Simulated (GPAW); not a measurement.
# CrSi2P4 monolayer in an electric field

Wanted: the out-of-plane polarisability of CrSi2P4 monolayer.

Method: GPAW, PAW setups; layer in a repeated cell with vacuum, relaxation of atoms and in-plane cell, in the first sound run; inputs show where later runs differ, in GPAW 26.7.0.

This is a report of a sequence of runs, with most program output left out.

**1. Starting point**

The cell holds 7 atoms: 4 P, 2 Si and 1 Cr. Cell: a = 3.480 Å, b = 3.480 Å, c = 21.752 Å, α = 90.0°, β = 90.0°, γ = 120.0°. Vacuum lies along c.

Coordinates:

```cif
data_structure
_symmetry_space_group_name_H-M 'P 1'
_symmetry_Int_Tables_number 1
_cell_length_a 3.4800
_cell_length_b 3.4800
_cell_length_c 21.7519
_cell_angle_alpha 90.000
_cell_angle_beta 90.000
_cell_angle_gamma 120.000
_cell_volume 228.13
loop_
_atom_site_label
_atom_site_type_symbol
_atom_site_fract_x
_atom_site_fract_y
_atom_site_fract_z
_atom_site_occupancy
P1 P 0.00000 0.00000 0.32181 1
Si2 Si 0.33333 0.66667 0.35144 1
P3 P 0.33333 0.66667 0.44844 1
Cr4 Cr 0.00000 0.00000 0.50000 1
P5 P 0.33333 0.66667 0.55156 1
Si6 Si 0.33333 0.66667 0.64856 1
P7 P 0.00000 0.00000 0.67819 1
```

**2. Relaxation**

Forces are removed first; all later runs use this geometry.

File run.py:

```python
import json
import numpy as np
from ase import Atoms
from ase.filters import FrechetCellFilter
from ase.optimize import BFGS
from gpaw import GPAW, PW

slab = Atoms(
    ['P', 'Si', 'P', 'Cr', 'P', 'Si', 'P'],
    positions=[
        [0.00000, 0.00000, 7.00000],
        [-0.00000, 2.00918, 7.64444],
        [-0.00000, 2.00918, 9.75444],
        [0.00000, 0.00000, 10.87596],
        [-0.00000, 2.00918, 11.99747],
        [-0.00000, 2.00918, 14.10747],
        [0.00000, 0.00000, 14.75191]],
    cell=[[3.48, 0.0, 0.0], [-1.74, 3.01377, 0.0], [0.0, 0.0, 21.7519]],
    pbc=[True, True, True])

slab.calc = GPAW(mode=PW(600), xc='PBE', kpts={'size': (9, 9, 1), 'gamma': True},
                 occupations={'name': 'fermi-dirac', 'width': 0.05}, nbands='200%',
                 convergence={'density': 1e-05}, maxiter=200,
                 symmetry={'tolerance': 1e-3}, txt='slab.txt')
result = {}
# The in-plane cell is free; stress needs a cell that repeats along all three vectors
path = []
opt = BFGS(FrechetCellFilter(slab, mask=[1, 1, 0, 0, 0, 1]), maxstep=0.2)
opt.attach(lambda: path.append((slab.get_potential_energy(), slab.positions.tolist(), slab.get_forces().tolist())))
result['relaxed'] = bool(opt.run(fmax=0.02, steps=45))
result['path'] = path
result['cell'] = slab.cell.tolist()
print('in-plane lattice', slab.cell.cellpar().round(4)[[0, 1, 5]])
energy = slab.get_potential_energy()
fermi = slab.calc.get_fermi_level()
v = slab.calc.get_electrostatic_potential().mean((0, 1)) - fermi
n = slab.calc.get_pseudo_density().mean((0, 1))
L = slab.cell[2, 2]
z = np.arange(len(v)) * L / len(v)
low, high = slab.positions[:, 2].min(), slab.positions[:, 2].max()
below, above = np.interp([low - 4.8, high + 4.8], z, v)
slopes = [np.interp(x, z, np.gradient(v, z)) for x in (low - 4.8, high + 4.8)]
eps = np.array([[slab.calc.get_eigenvalues(k, s) for k in range(len(slab.calc.get_ibz_k_points()))]
                for s in range(slab.calc.get_number_of_spins())]) - fermi
top, bottom = eps[eps < 0].max(), eps[eps > 0].min()
dipole = slab.get_dipole_moment()[2]
print(f'energy {energy:.4f} eV, Fermi level {fermi:.4f} eV, dipole {dipole:.5f} e A')
print(f'potential 4.8 A off the faces, from the Fermi level: lower {below:.4f} eV, upper {above:.4f} eV')
print(f'slope of the potential there: lower {slopes[0]:.5f}, upper {slopes[1]:.5f} eV/A')
print(f'nearest levels on the mesh: {top:.4f} and {bottom:.4f} eV')
print('magnetic moment', round(slab.get_magnetic_moment(), 3))
result.update(energy=energy, fermi=fermi, dipole=dipole, below=below, above=above, slopes=slopes, edges=[top, bottom],
              z=z.tolist(), v=v.tolist(), n=n.tolist(), positions=slab.positions.tolist(),
              forces=slab.get_forces(apply_constraint=False).tolist(), moments=slab.get_magnetic_moments().tolist())
json.dump(result, open('result.json', 'w'))
```

On the command line:

```console
$ OMP_NUM_THREADS=1 OPENBLAS_NUM_THREADS=1 python run.py
```

It took 18 min on 1 thread of Arm Neoverse V2, shared host; peak memory 0.5 GiB.

This run has no spin polarisation, although Cr can carry a moment.

Numbers from this step:

| Item | Value |
| --- | --- |
| dipole along the normal | 3.13e-4 e·Å |
| levels nearest the Fermi level on the mesh | -0.1913, 0.1567 eV from the Fermi level |

The electrostatic potential energy of an electron (without an applied field's), less the Fermi level, planar mean oscillates, so the rows of the table below give means over windows of 1.65 Å about each position, cut where the curve ends. Its maxima inside the range that stand out by 2 % of the span (Å: eV): 6.8: -10.9, 8.4: 1.48, 10.2: -6.14, 11.6: -6.15, 13.3: 1.48, 15.0: -10.9. Its minima: 6.3: -15.1, 7.2: -13.2, 9.6: -13.5, 10.9: -12.6, 12.2: -13.5, 14.5: -13.2, 15.5: -15.1.

The electrostatic potential energy of an electron (without an applied field's), less the Fermi level, planar mean by z; means over each step:

```
z (Å)  electrostatic potential energy of an electron (without an applied field's), less the Fermi level, planar mean (eV)
 0.82                                                                                                                5.20
 2.47                                                                                                                5.20
 4.12                                                                                                                4.97
 5.77                                                                                                               -5.78
 7.42                                                                                                               -8.38
 9.07                                                                                                               -5.33
10.72                                                                                                               -8.85
12.37                                                                                                               -6.90
14.02                                                                                                               -6.09
15.67                                                                                                               -8.46
17.32                                                                                                                4.64
18.97                                                                                                                5.20
20.62                                                                                                                5.20
```

The pseudo valence density, planar mean by z:

```
z (Å)  pseudo valence density, planar mean (e/Å³)
  2.5                                      4.3e-5
  3.0                                      1.8e-4
  3.5                                      7.7e-4
  4.0                                     0.00331
  4.5                                      0.0146
  5.0                                      0.0606
  5.5                                       0.191
  6.0                                       0.293
  6.5                                       0.404
  7.0                                       0.369
  7.5                                       0.212
  8.0                                       0.168
  8.5                                       0.162
  9.0                                       0.244
  9.5                                       0.286
 10.0                                       0.397
 10.5                                       0.428
 11.0                                       0.492
 11.5                                       0.407
 12.0                                       0.344
 12.5                                       0.275
 13.0                                       0.196
 13.5                                       0.155
 14.0                                       0.190
 14.5                                       0.267
 15.0                                       0.433
 15.5                                       0.322
 16.0                                       0.267
 16.5                                       0.114
 17.0                                      0.0306
 17.5                                     0.00716
 18.0                                     0.00165
 18.5                                      3.8e-4
 19.0                                      8.8e-5
 19.5                                      2.0e-5
```

The relaxation lowered the energy of the cell by 2.70 eV (energies extrapolated to zero smearing; the optimiser's log prints free energies). The largest force left on a free atom is 0.018 eV/Å.

**3. Plane waves, PBE**

With the geometry fixed, the planar mean of the potential gives the vacuum level on each side.

This step: GPAW, PAW setups; slab in vacuum (GPAW 26.7.0).

The cell differs from the one that the last finished run ended in (c 21.752 → 23.302 Å).

Edit run.py of step 2 so:

```diff
@@ -3,4 +3,2 @@
 from ase import Atoms
-from ase.filters import FrechetCellFilter
-from ase.optimize import BFGS
 from gpaw import GPAW, PW
@@ -10,25 +8,18 @@
     positions=[
-        [0.00000, 0.00000, 7.00000],
-        [-0.00000, 2.00918, 7.64444],
-        [-0.00000, 2.00918, 9.75444],
-        [0.00000, 0.00000, 10.87596],
-        [-0.00000, 2.00918, 11.99747],
-        [-0.00000, 2.00918, 14.10747],
-        [0.00000, 0.00000, 14.75191]],
-    cell=[[3.48, 0.0, 0.0], [-1.74, 3.01377, 0.0], [0.0, 0.0, 21.7519]],
-    pbc=[True, True, True])
+        [-0.00000, -0.00000, 7.00000],
+        [-0.00000, 1.97099, 8.06028],
+        [-0.00000, 1.97099, 10.33256],
+        [-0.00000, 0.00000, 11.65094],
+        [-0.00000, 1.97099, 12.96932],
+        [-0.00000, 1.97099, 15.24160],
+        [0.00000, -0.00000, 16.30188]],
+    cell=[[3.41385, -0.0, 0.0], [-1.70693, 2.95649, 0.0], [0.0, 0.0, 23.3019]],
+    pbc=[True, True, False])
 
-slab.calc = GPAW(mode=PW(600), xc='PBE', kpts={'size': (9, 9, 1), 'gamma': True},
+slab.calc = GPAW(mode=PW(400), xc='PBE', kpts={'size': (9, 9, 1), 'gamma': True},
                  occupations={'name': 'fermi-dirac', 'width': 0.05}, nbands='200%',
                  convergence={'density': 1e-05}, maxiter=200,
+                 poissonsolver={'dipolelayer': 'xy'},
                  symmetry={'tolerance': 1e-3}, txt='slab.txt')
 result = {}
-# The in-plane cell is free; stress needs a cell that repeats along all three vectors
-path = []
-opt = BFGS(FrechetCellFilter(slab, mask=[1, 1, 0, 0, 0, 1]), maxstep=0.2)
-opt.attach(lambda: path.append((slab.get_potential_energy(), slab.positions.tolist(), slab.get_forces().tolist())))
-result['relaxed'] = bool(opt.run(fmax=0.02, steps=45))
-result['path'] = path
-result['cell'] = slab.cell.tolist()
-print('in-plane lattice', slab.cell.cellpar().round(4)[[0, 1, 5]])
 energy = slab.get_potential_energy()
```

Wall time 34 s (1 thread); peak memory 0.21 GiB.

Numbers from this step:

```yaml
dipole_along_the_normal: -2.86e-4 e·Å
levels_nearest_the_fermi_level_on_the_mesh: -0.1917, 0.1569 eV from the Fermi level
upper_work_function: 5.205 eV
lower_work_function: 5.198 eV
```

The electrostatic potential energy of an electron (without an applied field's), less the Fermi level, planar mean oscillates, so the rows of the table below give means over windows of 1.73 Å about each position, cut where the curve ends. Its maxima inside the range that stand out by 2 % of the span (Å: eV): 7.6: -10.9, 9.3: 1.48, 11.0: -6.12, 12.3: -6.12, 14.0: 1.48, 15.8: -10.9. Its minima: 7.0: -15.1, 8.0: -13.2, 10.4: -13.5, 11.7: -12.6, 12.9: -13.5, 15.3: -13.2, 16.3: -15.1.

The electrostatic potential energy of an electron (without an applied field's), less the Fermi level, planar mean by z; means over each step:

z (Å), electrostatic potential energy of an electron (without an applied field's), less the Fermi level, planar mean (eV) and a bar from the least value:
```
     0.86        5.2 ##############################
     2.59        5.2 ##############################
     4.32        5.2 ##############################
     6.05       -0.4 ####################
     7.78      -11.5 
     9.51       -3.3 ###############
    11.24       -9.6 ###
    12.97       -7.5 #######
    14.70       -5.4 ###########
    16.43       -8.4 ######
    18.16        4.7 #############################
    19.89        5.2 ##############################
    21.62        5.2 ##############################
```

Pseudo valence density, planar mean against z:

z (Å), pseudo valence density, planar mean (e/Å³) and a bar:
```
        3      0.000 
        4      0.000 
        5      0.007 
        6      0.108 #######
        7      0.322 ######################
        8      0.276 ###################
        9      0.156 ###########
       10      0.272 ###################
       11      0.407 ############################
       12      0.435 ##############################
       13      0.290 ####################
       14      0.165 ###########
       15      0.211 ###############
       16      0.414 #############################
       17      0.199 ##############
       18      0.016 #
       19      0.001 
       20      0.000
```

The potential is flat to 7.6e-5 eV/Å where it is read, so the vacuum is wide enough.

**4. In a field**

A uniform field along the normal polarises the slab; the atoms stay fixed, so this is the electronic response alone.

Edit run.py of step 3 so:

```diff
@@ -4,2 +4,3 @@
 from gpaw import GPAW, PW
+from gpaw.external import ConstantElectricField
 
@@ -22,2 +23,3 @@
                  poissonsolver={'dipolelayer': 'xy'},
+                 external=ConstantElectricField(-0.2, [0, 0, 1]),
                  symmetry={'tolerance': 1e-3}, txt='slab.txt')
```

It took 2.4 min on 1 thread; peak memory 0.35 GiB.

This step gave:

| Item | Value |
| --- | --- |
| dipole along the normal | -0.1251 e·Å |
| levels nearest the Fermi level on the mesh | -0.1913, 0.1564 eV from the Fermi level |
| potential below the slab, the applied field's own ramp left out | 4.083 eV from the Fermi level |
| potential above the slab, the applied field's own ramp left out | 6.325 eV from the Fermi level |

The electrostatic potential energy of an electron (without an applied field's), less the Fermi level, planar mean oscillates, so the rows of the table below give means over windows of 1.73 Å about each position, cut where the curve ends. Its maxima inside the range that stand out by 2 % of the span (Å: eV): 7.6: -11.7, 9.3: 1.03, 11.0: -6.24, 12.3: -5.99, 14.0: 1.93, 15.8: -10.1, 22.0: 6.32. Its minima: 7.0: -16.0, 8.0: -13.9, 10.4: -13.7, 11.7: -12.6, 12.9: -13.2, 15.3: -12.5, 16.3: -14.2.

Table of electrostatic potential energy of an electron (without an applied field's), less the Fermi level, planar mean by z; means over each step:

```
z (Å)  electrostatic potential energy of an electron (without an applied field's), less the Fermi level, planar mean (eV)
 0.86                                                                                                                4.20
 2.59                                                                                                                4.08
 4.32                                                                                                                4.04
 6.05                                                                                                               -1.41
 7.78                                                                                                               -12.2
 9.51                                                                                                               -3.74
11.24                                                                                                               -9.68
12.97                                                                                                               -7.23
14.70                                                                                                               -4.79
16.43                                                                                                               -7.49
18.16                                                                                                                5.79
19.89                                                                                                                6.32
21.62                                                                                                                6.32
```

The dipole is now -0.125 e Å, against -2.9e-4 in the run without a field.

(Continued in part 2 of 2.)

[Logs are printed without paths, hosts, clocks, repeated set-up lines and the standing remarks that a program may print on its own settings, such as how far it seeks lower states.]

[Hosts, paths, dates, database ids (printed as entryN), source tags and the programs' standing remarks are cut or masked in the printed files.]
